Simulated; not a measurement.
# honeycomb InP bilayer, AB: gap against displacement field D/eps0, fitted and tested on a withheld row

System: honeycomb InP bilayer, AB, 2 P and 2 In in the cell. Cell as run: a = 4.207, b = 4.207, c = 38.076 Å, angles 90.0, 90.0, 120.0°, 4 atoms. From the study “The honeycomb InP bilayer (AB) between two gates”.

Method: plane-wave DFT, PBE-D3(BJ), built-in PAW; response to a displacement field between two gates. The program's warnings: xc potential rough in thin density. Spin-orbit coupling is left out, which matters for the bands of elements this heavy.

The smaller of the gaps on the path and on the k-mesh, counted as 0 under 0.03 eV.

Results; the value marked ? is withheld:

```tsv
displacement field D/eps0 (V/nm)	gap (eV)
-1.8095	0.8992
0	0.9313
0.90476	?
1.8095	0.9620
2.7143	0.9765
3.619	0.9901
```

Fit the rows given and predict the gap at displacement field D/eps0 = 0.90476 V/nm.

**Law.** A field shifts band edges to first order where they sit on different layers and to second order through mixing, so the gap is fitted as a parabola in the field. In symbols, E_g = c0 + c1 D + c2 D², with gap in eV.

**Fit.** Least squares on 5 rows gives c0 = 0.931518, c1 = 0.017345 and c2 = -3.0878e-4.

```tsv
displacement field D/eps0 (V/nm)	computed	fit	computed − fit
-1.8095	0.8992	0.89912	0.00008
0	0.9313	0.93152	-0.00022
1.8095	0.9620	0.96189	0.00011
2.7143	0.9765	0.97632	0.00018
3.619	0.9901	0.99025	-0.00015
```

The linear term is 0.0173 eV per V/nm and the quadratic one -3.1e-4 eV per (V/nm)².

**Prediction.** At displacement field D/eps0 = 0.90476 V/nm the law predicts 0.94696 eV. The computed value is 0.9469 eV, within one unit of its last digit of the prediction. The row lies between fitted rows, so this is an interpolation. The miss is of the size of the rounding of the printed values.

Measured cost of this study's runs, whether or not they are used above (PBE-D3(BJ), InP, 4 atoms, k-mesh 42×42×1, cutoff 420 eV), all on 4 threads of Arm Neoverse V2, shared host:

| run | runs | wall time |
| --- | --- | --- |
| SCF, bands and DOS | 3 | 74 to 86 s each |
| SCF and bands | 3 | 81 to 90 s each |

[Logs are printed without paths, hosts, clocks, repeated set-up lines and the standing remarks that a program may print on its own settings, such as how far it seeks lower states.]

[Hosts, paths, dates, database ids (printed as entryN), source tags and the programs' standing remarks are cut or masked in the printed files.]

[Maps of the electrostatic potential energy from the program leave out the sawtooth potential of an applied field or a dipole correction, so their vacuum need not be flat; planar profiles and work functions include it.]
